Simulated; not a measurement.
# Calculated records

```xyz
4
Lattice="3.438 0.000 0.000 0.000 3.438 0.000 0.000 0.000 3.438" Properties=species:S:1:pos:R:3 pbc="T T T" subject="Lattice dynamics of GaH3 (model cell, started as ReO3 type)" method="DFT LDA, scalar-relativistic, plane waves, PAW" program="unnamed code" settings_of_one_run="cutoff 420 eV, 10×10×10 k-mesh, 2×2×2 q-mesh, Methfessel-Paxton occupations, smearing width 0.15 eV" cost="2 runs, 36 s in all on 4 threads of Arm Neoverse V2, shared host (the runs of this entry)" notes="The structure was built from a prototype and need not be the compound’s stable phase. The program’s warnings: vibrations at or below zero. With no gap, or one that is small against the smearing, the frequencies hang on the k mesh and the smearing, most of all near Kohn anomalies. The starting cell was built on a prototype and not taken from a measurement, so the phase need not exist. The q mesh stands for a supercell only 6.9 Å across, so branches between the solved wavevectors are rough. These are harmonic frequencies at zero temperature: anharmonic shifts, linewidths and thermal expansion are left out." space_group_within_0p01_a="Pm-3m" volume_per_atom="10.2 Å³" electronic_character="no gap on this mesh" highest_optical_mode_at_the_zone_centre_no_lo_to_term="1674 cm⁻¹" lowest_optical_zone_centre_mode="345 cm⁻¹" lowest_mode_on_the_q_mesh_acoustic_modes_at_gamma_apart="-121 cm⁻¹" highest_frequency_on_the_path_or_at_a_solved_wavevector="1836 cm⁻¹" imaginary_modes_on_the_2x2x2_q_mesh="yes"
Ga    0.000    0.000    0.000
H     1.719    0.000    0.000
H     0.000    1.719    0.000
H     0.000    0.000    1.719
```

[Logs are printed without paths, hosts, clocks, repeated set-up lines and the standing remarks that a program may print on its own settings, such as how far it seeks lower states.]

[Hosts, paths, dates, database ids (printed as entryN), source tags and the programs' standing remarks are cut or masked in the printed files.]
